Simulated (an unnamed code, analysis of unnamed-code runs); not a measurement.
**Migration in CsLi2Br3 (Immm): V_Br hop (4.4 Å), charge +1**

How high is the barrier when Br changes place in CsLi2Br3 (Immm)? The case: V_Br hop (4.4 Å), charge +1, in a cell of 72 host atoms with 1 Br taken out.

Method: plane-wave PAW DFT, PBEsol; nudged elastic band between two relaxed defect structures at fixed charge in a uniform background, in the unnamed code.

Report form: the programs' logs are mostly left out.

## 1. The structure

The cell holds 71 atoms: 12 Cs, 24 Li and 35 Br. Cell: a = 13.853 Å, b = 11.980 Å, c = 13.179 Å, α = 90.0°, β = 90.0°, γ = 67.3°. It derives from CsLi2Br3 (space group Immm). Nearest the centre at fractional (0.583, 0.500, 0.359): Li53 at 1.34 Å, Br43 at 2.19 Å, Br40 at 3.16 Å, Br62 at 3.16 Å, Cs26 at 3.52 Å, Cs28 at 3.52 Å, Li29 at 3.53 Å, Li34 at 3.72 Å. The cell carries charge +1.

The cell's shortest repeat is 12.0 Å.

## 2. Relaxation of the start point, charge +1

A barrier is counted from a minimum, so both ends are relaxed first. Small random displacements break the symmetry of the ideal sites, so that the defect can distort if it gains by it. The charge of +1 is set by the electron count, and a uniform background keeps the cell neutral.

The input, qp1.start/input.yaml:

```yaml
crystal:
  lattice:
    - [13.85313549, 0.0, 0.0]
    - [4.61771183, 11.05374572, 0.0]
    - [0.0, 0.0, 13.17916514]
  atoms:
    - { symbol: Cs, position: [0.0, 0.5, 0.0] }
    - { symbol: Cs, position: [0.08333333, 0.75, 0.5] }
    - { symbol: Cs, position: [0.16666667, 0.0, 0.0] }
    - { symbol: Cs, position: [0.25, 0.25, 0.5] }
    - { symbol: Li, position: [0.0, 0.5, 0.30795837] }
    - { symbol: Li, position: [0.08333333, 0.75, 0.80795837] }
    - { symbol: Li, position: [0.16666667, 0.0, 0.30795837] }
    - { symbol: Li, position: [0.25, 0.25, 0.80795837] }
[... 59 atom lines left out ...]
    - { symbol: Br, position: [0.91666667, 0.75, 0.71812828] }
    - { symbol: Br, position: [0.75, 0.75, 0.0] }
    - { symbol: Br, position: [0.83333333, 0.0, 0.5] }
    - { symbol: Br, position: [0.91666667, 0.25, 0.0] }
total_charge: 1
basis:
  ecutwfc: 420
  xc_grid: 2
hamiltonian:
  xc: pbesol
kpoints:
  mp_grid: { grid: [1, 1, 1], shift: [0.25, 0.25, 0.25] }
scf:
  occupations: { method: fixed }
  max_iter: 100
output:
  forces: true
relax:
  f_tol: 0.02
  max_steps: 70
  random_displacement: { amplitude: 0.03, seed: 9172 }
```

Command:

```sh
$ dft run input.yaml --threads 32 --pin off --max-ram 84787MiB --backend cuda --events-out ev --progress --plain --runs-dir out --max-vram 78GiB
```

Run time: 4.3 s. Hardware: 1 × NVIDIA GB200 with 32 threads of Arm Neoverse V2, shared host; peak memory 1.4 GiB.

Relaxation path:

| step | energy less that of the first step (eV) | largest force component (eV/Å) |
| --- | --- | --- |
| 1 | 0.0000 | 0.7450 |
| 2 | -0.4551 | 0.3015 |
| 3 | -0.5941 | 0.1034 |
| 4 | -0.5983 | 0.1135 |
| 5 | -0.6330 | 0.0209 |
| 6 | -0.6345 | 0.0115 |

The atoms that moved most (Å, from the sites as typed, ahead of the random displacement, the mean shift of all atoms taken out):

| atom | dx | dy | dz | length |
| --- | --- | --- | --- | --- |
| Li53 | 0.000 | -0.003 | -0.432 | 0.432 |
| Li57 | 0.000 | 0.002 | 0.432 | 0.432 |
| Br40 | 0.016 | -0.180 | 0.157 | 0.240 |
| Br44 | 0.018 | -0.175 | -0.158 | 0.237 |
| Br66 | -0.015 | 0.176 | -0.156 | 0.236 |
| Br62 | -0.017 | 0.174 | 0.156 | 0.234 |
| Li31 | -0.003 | 0.152 | 0.017 | 0.153 |
| Li59 | 0.002 | -0.145 | -0.016 | 0.146 |

Neighbours of Br43 at the end:

| atom | distance (Å) |
| --- | --- |
| Li53 | 2.513 |
| Li29 | 2.591 |
| Li36 | 2.780 |
| Li34 | 2.786 |
| Cs25 | 3.599 |
| Cs49 | 3.663 |
| Br40 | 3.670 |
| Br62 | 3.671 |
| Br38 | 3.676 |
| Br16 | 3.697 |

Numbers from this step:

| Property | Result |
| --- | --- |
| free energy | -167797.5632 eV |
| r.m.s. move of the farther half of the atoms | 0.05238 Å |
| largest move from the ideal geometry of this structure, a common shift of the far atoms taken out | 0.4345 Å |

The relaxation gained 0.634 eV and ended with a largest force component of 0.011 eV/Å.

## 3. Relaxation of the end point, charge +1

The end point is relaxed in the same cell and settings, so that the two energies compare. Atoms more than 3.2 Å from the middle of the hop start where the first relaxation left them, the nearer ones on or close to their ideal places, with small random displacements.

The input, qp1.end/input.yaml:

```yaml
crystal:
  lattice:
    - [13.85313549, 0.0, 0.0]
    - [4.61771183, 11.05374572, 0.0]
    - [0.0, 0.0, 13.17916514]
  atoms:
    - { symbol: Cs, position: [0.00196595, 0.49933199, 0.00019362] }
    - { symbol: Cs, position: [0.08526852, 0.74574369, 0.50044753] }
[... 23 atom lines left out ...]
    - { symbol: Cs, position: [0.40747731, 0.76074881, 0.50013939] }
[... 1 atom line left out ...]
    - { symbol: Cs, position: [0.58157257, 0.23941967, 0.5001979] }
    - { symbol: Li, position: [0.33095432, 0.50421866, 0.30807508] }
[... 4 atom lines left out ...]
    - { symbol: Li, position: [0.41654297, 0.75210844, 0.19233816] }
[... 1 atom line left out ...]
    - { symbol: Li, position: [0.58348984, 0.250901, 0.19267955] }
[... 1 atom line left out ...]
    - { symbol: Br, position: [0.41614544, 0.25196875, 0.28307766] }
[... 1 atom line left out ...]
    - { symbol: Br, position: [0.58333333, 0.75, 0.28187172] }
[... 2 atom lines left out ...]
    - { symbol: Br, position: [0.666667, 0.5, 0.5] }
[... 1 atom line left out ...]
    - { symbol: Br, position: [0.34134445, 0.50067582, 0.50015986] }
[... 7 atom lines left out ...]
    - { symbol: Li, position: [0.66666667, 0.5, 0.30795837] }
[... 8 atom lines left out ...]
    - { symbol: Br, position: [0.75, 0.25, 0.28187172] }
[... 4 atom lines left out ...]
    - { symbol: Br, position: [0.83828806, 0.49857745, 0.21216295] }
[... 3 atom lines left out ...]
    - { symbol: Br, position: [0.91437346, 0.24853726, 0.00022854] }
total_charge: 1
basis:
  ecutwfc: 420
  xc_grid: 2
hamiltonian:
  xc: pbesol
kpoints:
  mp_grid: { grid: [1, 1, 1], shift: [0.25, 0.25, 0.25] }
scf:
  occupations: { method: fixed }
  max_iter: 100
output:
  forces: true
relax:
  f_tol: 0.02
  max_steps: 70
  random_displacement: { amplitude: 0.01, seed: 9172 }
```

Wall time 3.8 s (1 × NVIDIA GB200 with 32 threads); peak memory 1.2 GiB.

Relaxation path:

| step | energy less that of the first step (eV) | largest force component (eV/Å) |
| --- | --- | --- |
| 1 | 0.0000 | 0.6605 |
| 2 | -0.8425 | 0.4121 |
| 3 | -1.1600 | 0.1227 |
| 4 | -1.2500 | 0.0696 |
| 5 | -1.2654 | 0.0322 |
| 6 | -1.2702 | 0.0133 |

The atoms that moved most (Å, from the sites as typed, ahead of the random displacement, the mean shift of all atoms taken out):

| atom | dx | dy | dz | length |
| --- | --- | --- | --- | --- |
| Br40 | -0.193 | -0.452 | -0.200 | 0.530 |
| Li36 | 0.003 | -0.426 | -0.077 | 0.433 |
| Li53 | 0.360 | -0.085 | 0.125 | 0.391 |
| Li57 | 0.011 | 0.000 | -0.388 | 0.388 |
| Br16 | 0.163 | -0.282 | -0.172 | 0.369 |
| Li34 | 0.012 | 0.349 | -0.085 | 0.360 |
| Li29 | -0.326 | 0.006 | 0.129 | 0.351 |
| Br38 | 0.158 | 0.250 | -0.122 | 0.320 |

Neighbours of Br43 at the end:

| atom | distance (Å) |
| --- | --- |
| Li53 | 2.468 |
| Li57 | 2.535 |
| Cs28 | 3.583 |
| Cs52 | 3.594 |
| Cs50 | 3.598 |
| Cs26 | 3.628 |
| Br40 | 3.901 |
| Br66 | 3.962 |
| Br44 | 3.962 |
| Br62 | 3.975 |

Numbers from this step:

```yaml
free_energy: -167797.9022 eV
r_m_s_move_of_the_farther_half_of_the_atoms: 0.05189 Å
largest_move_from_the_ideal_geometry_of_this_structure_a_common_shift_of_the_far_atoms_taken_out: 0.5388 Å
```

The relaxation gained 1.270 eV and ended with a largest force component of 0.013 eV/Å. The end lies 0.339 eV below the start.

## 4. Nudged elastic band, charge +1

5 movable images are laid between the ends on a pair-potential path, which keeps atoms from colliding in the first guess. Each image feels the true force across the path and a spring force along it. The highest image is set to climb to the top of the path.

This step: plane-wave PAW DFT, PBEsol; nudged elastic band between two relaxed defect structures at fixed charge in a uniform background.

The input, qp1.neb/input.yaml:

```yaml
crystal:
  lattice:
    - [13.85313549, 0.0, 0.0]
    - [4.61771183, 11.05374572, 0.0]
    - [0.0, 0.0, 13.17916514]
  atoms:
    - { symbol: Cs, position: [0.00225497, 0.4988025, -0.00023798] }
    - { symbol: Cs, position: [0.08555754, 0.7452142, 0.50001593] }
    - { symbol: Cs, position: [0.16705868, -0.00054672, -0.00034076] }
    - { symbol: Cs, position: [0.24819291, 0.25410536, 0.49973594] }
    - { symbol: Li, position: [0.00249423, 0.49613197, 0.30773957] }
    - { symbol: Li, position: [0.08365054, 0.74818384, 0.80816751] }
    - { symbol: Li, position: [0.16700956, -0.00028786, 0.30694628] }
    - { symbol: Li, position: [0.25018789, 0.25139947, 0.80818666] }
    - { symbol: Li, position: [0.00232411, 0.49601673, 0.69183817] }
    - { symbol: Li, position: [0.08366553, 0.74796427, 0.19127243] }
    - { symbol: Li, position: [0.1670165, -0.00042328, 0.69261352] }
    - { symbol: Li, position: [0.25021969, 0.25112545, 0.19125682] }
    - { symbol: Br, position: [-0.00490569, 0.00433423, 0.77961943] }
    - { symbol: Br, position: [0.08579575, 0.24743074, 0.28159239] }
    - { symbol: Br, position: [0.16690973, 0.49957358, 0.78041289] }
    - { symbol: Br, position: [0.24831255, 0.75153727, 0.28148391] }
    - { symbol: Br, position: [-0.00478272, 0.00422803, 0.21983667] }
    - { symbol: Br, position: [0.08555278, 0.24756479, 0.71806608] }
    - { symbol: Br, position: [0.16690219, 0.49961457, 0.21890517] }
    - { symbol: Br, position: [0.24827405, 0.75157227, 0.71795906] }
    - { symbol: Br, position: [-0.00799051, 0.49908174, 0.49975631] }
    - { symbol: Br, position: [0.08330179, 0.75052644, -0.00028356] }
    - { symbol: Br, position: [0.16692141, -0.00042682, 0.49976862] }
    - { symbol: Br, position: [0.25062743, 0.24859144, -0.00026906] }
    - { symbol: Cs, position: [0.3316805, 0.50028912, -0.00022554] }
    - { symbol: Cs, position: [0.40776633, 0.76021932, 0.49970779] }
    - { symbol: Cs, position: [0.49979814, 0.00277694, -0.00024238] }
    - { symbol: Cs, position: [0.58186159, 0.23889018, 0.4997663] }
    - { symbol: Li, position: [0.33124334, 0.50368917, 0.30764348] }
    - { symbol: Li, position: [0.41679965, 0.75146275, 0.80750153] }
    - { symbol: Li, position: [0.49548768, 0.01332242, 0.30898427] }
    - { symbol: Li, position: [0.58407319, 0.25019017, 0.80726086] }
    - { symbol: Li, position: [0.33145454, 0.50299707, 0.69177012] }
    - { symbol: Li, position: [0.41683199, 0.75157895, 0.19190656] }
    - { symbol: Li, position: [0.49572872, 0.01266557, 0.69052482] }
    - { symbol: Li, position: [0.58377886, 0.25037151, 0.19224796] }
    - { symbol: Br, position: [0.33883458, -0.00507087, 0.77970743] }
    - { symbol: Br, position: [0.41643446, 0.25143926, 0.28264606] }
    - { symbol: Br, position: [0.49536894, 0.50090188, 0.78775731] }
    - { symbol: Br, position: [0.59016633, 0.73327941, 0.29356102] }
    - { symbol: Br, position: [0.33894972, -0.00539873, 0.21979641] }
    - { symbol: Br, position: [0.41660601, 0.25145498, 0.71683427] }
    - { symbol: Br, position: [0.49545452, 0.50072306, 0.21163508] }
    - { symbol: Br, position: [0.59017887, 0.73374632, 0.70585604] }
    - { symbol: Br, position: [0.34163347, 0.50014633, 0.49972826] }
    - { symbol: Br, position: [0.41947106, 0.75086692, -0.00028349] }
    - { symbol: Br, position: [0.49799164, -0.00111531, 0.49971085] }
    - { symbol: Br, position: [0.58706549, 0.24839456, -0.00025368] }
    - { symbol: Cs, position: [0.66694918, 0.49945053, -0.00024475] }
    - { symbol: Cs, position: [0.75187323, 0.7604544, 0.4994139] }
    - { symbol: Cs, position: [0.83411134, -0.00372822, -1.333e-05] }
    - { symbol: Cs, position: [0.92609584, 0.23887809, 0.49979073] }
    - { symbol: Li, position: [0.66702326, 0.49929211, 0.27490702] }
    - { symbol: Li, position: [0.7500199, 0.7486372, 0.80732047] }
    - { symbol: Li, position: [0.83804918, -0.01323461, 0.30895522] }
    - { symbol: Li, position: [0.91721539, 0.24741163, 0.80762732] }
    - { symbol: Li, position: [0.6668737, 0.49971856, 0.72454114] }
    - { symbol: Li, position: [0.74999432, 0.74838464, 0.19231276] }
    - { symbol: Li, position: [0.83810381, -0.01357247, 0.690592] }
    - { symbol: Li, position: [0.91736538, 0.24736026, 0.19193717] }
    - { symbol: Br, position: [0.66689096, -0.00030551, 0.77694273] }
    - { symbol: Br, position: [0.74383426, 0.26525863, 0.2934321] }
    - { symbol: Br, position: [0.83837035, 0.49820608, 0.78801815] }
    - { symbol: Br, position: [0.91730177, 0.74779152, 0.28258782] }
    - { symbol: Br, position: [0.66686284, -0.00050633, 0.22280387] }
    - { symbol: Br, position: [0.74388526, 0.26552626, 0.70602946] }
    - { symbol: Br, position: [0.83857709, 0.49804796, 0.21173135] }
    - { symbol: Br, position: [0.91726803, 0.74768167, 0.71684988] }
    - { symbol: Br, position: [0.74680076, 0.75070148, -0.00015362] }
    - { symbol: Br, position: [0.8357163, 0.00039664, 0.4997848] }
    - { symbol: Br, position: [0.91466248, 0.24800777, -0.00020306] }
total_charge: 1
basis:
  ecutwfc: 420
  xc_grid: 2
hamiltonian:
  xc: pbesol
kpoints:
  mp_grid: { grid: [1, 1, 1], shift: [0.25, 0.25, 0.25] }
scf:
  occupations: { method: fixed }
  max_iter: 100
output:
  forces: true
neb:
  images: 5
  f_tol: 0.04
  climbing: true
  initial_path: idpp
  max_iterations: 45
  order_check: false
  final_atoms:
    - { symbol: Cs, position: [0.00090877, 0.49830581, -0.00668174] }
    - { symbol: Cs, position: [0.08203673, 0.75168002, 0.50182537] }
[... 23 atom lines left out ...]
    - { symbol: Cs, position: [0.41964515, 0.74796366, 0.49749691] }
[... 1 atom line left out ...]
    - { symbol: Cs, position: [0.5844881, 0.25171516, 0.50429163] }
    - { symbol: Li, position: [0.30774503, 0.50352553, 0.31689201] }
[... 4 atom lines left out ...]
    - { symbol: Li, position: [0.4073866, 0.78246177, 0.18487901] }
[... 1 atom line left out ...]
    - { symbol: Li, position: [0.59708519, 0.21106313, 0.18580876] }
[... 1 atom line left out ...]
    - { symbol: Br, position: [0.42051749, 0.27336214, 0.27283305] }
[... 1 atom line left out ...]
    - { symbol: Br, position: [0.58354582, 0.70787452, 0.26573853] }
[... 2 atom lines left out ...]
    - { symbol: Br, position: [0.67192005, 0.49688744, 0.50225996] }
[... 1 atom line left out ...]
    - { symbol: Br, position: [0.33206371, 0.49973131, 0.50152551] }
[... 7 atom lines left out ...]
    - { symbol: Li, position: [0.69577478, 0.49102765, 0.31645612] }
[... 8 atom lines left out ...]
    - { symbol: Br, position: [0.73368746, 0.26862567, 0.26970759] }
[... 4 atom lines left out ...]
    - { symbol: Br, position: [0.84670317, 0.49403882, 0.21279931] }
[... 3 atom lines left out ...]
    - { symbol: Br, position: [0.91835313, 0.24586667, 0.00022063] }
```

Wall time 22 s (1 × NVIDIA GB200 with 32 threads); peak memory 2.6 GiB; 1.8 min of CPU time.

The path, image by image:

| image | path (Å) | energy (eV) | Br43: x, y, z (Å) |
| --- | --- | --- | --- |
| 0 | 0.000 | 0.0000 | 9.176, 5.535, 2.789 |
| 1 | 1.153 | 0.2100 | 9.303, 5.467, 3.663 |
| 2 | 2.305 | 0.3950 | 9.527, 5.469, 4.635 |
| 3 | 3.458 | 0.4520 | 9.956, 5.452, 5.366 |
| 4 | 4.407 | 0.2920 | 10.543, 5.464, 5.924 |
| 5 | 5.356 | -0.1900 | 11.138, 5.490, 6.415 |
| 6 | 6.305 | -0.3390 | 11.603, 5.492, 6.619 |

This step gave:

| Item | Value |
| --- | --- |
| free energy | -167797.1110 eV |
| barrier forward | 0.4523 eV |
| barrier backward | 0.7912 eV |
| end less start | -0.3389 eV |
| hop length | 4.535 Å |

Track of the atom that was set to move:

| image | x (Å) | y (Å) | z (Å) | nearest neighbour | distance (Å) |
| --- | --- | --- | --- | --- | --- |
| 0 | 9.176 | 5.535 | 2.789 | Li | 2.513 |
| 1 | 9.303 | 5.467 | 3.663 | Li | 2.421 |
| 2 | 9.527 | 5.469 | 4.635 | Li | 2.376 |
| 3 | 9.956 | 5.452 | 5.366 | Li | 2.372 |
| 4 | 10.54 | 5.464 | 5.924 | Li | 2.375 |
| 5 | 11.14 | 5.49 | 6.415 | Li | 2.464 |
| 6 | 11.6 | 5.492 | 6.619 | Li | 2.468 |

The band met its tolerance of 0.04 eV/Å after 14 iterations, with image 3 on top (the start counts as 0). Br43, which moves farthest between the ends, has 4 Li at 2.51 to 2.79 Å nearest at the start and 2 Li at 2.37 to 2.63 Å at the top. In at least one step between neighbouring images a covalent bond changes partner or an atom goes far. The images sample such a step coarsely, so the top may lie higher.

[end of part 1 of 2]

[Logs are printed without paths, hosts, clocks, repeated set-up lines and the standing remarks that a program may print on its own settings, such as how far it seeks lower states.]

[Hosts, paths, dates, database ids (printed as entryN), source tags and the programs' standing remarks are cut or masked in the printed files.]
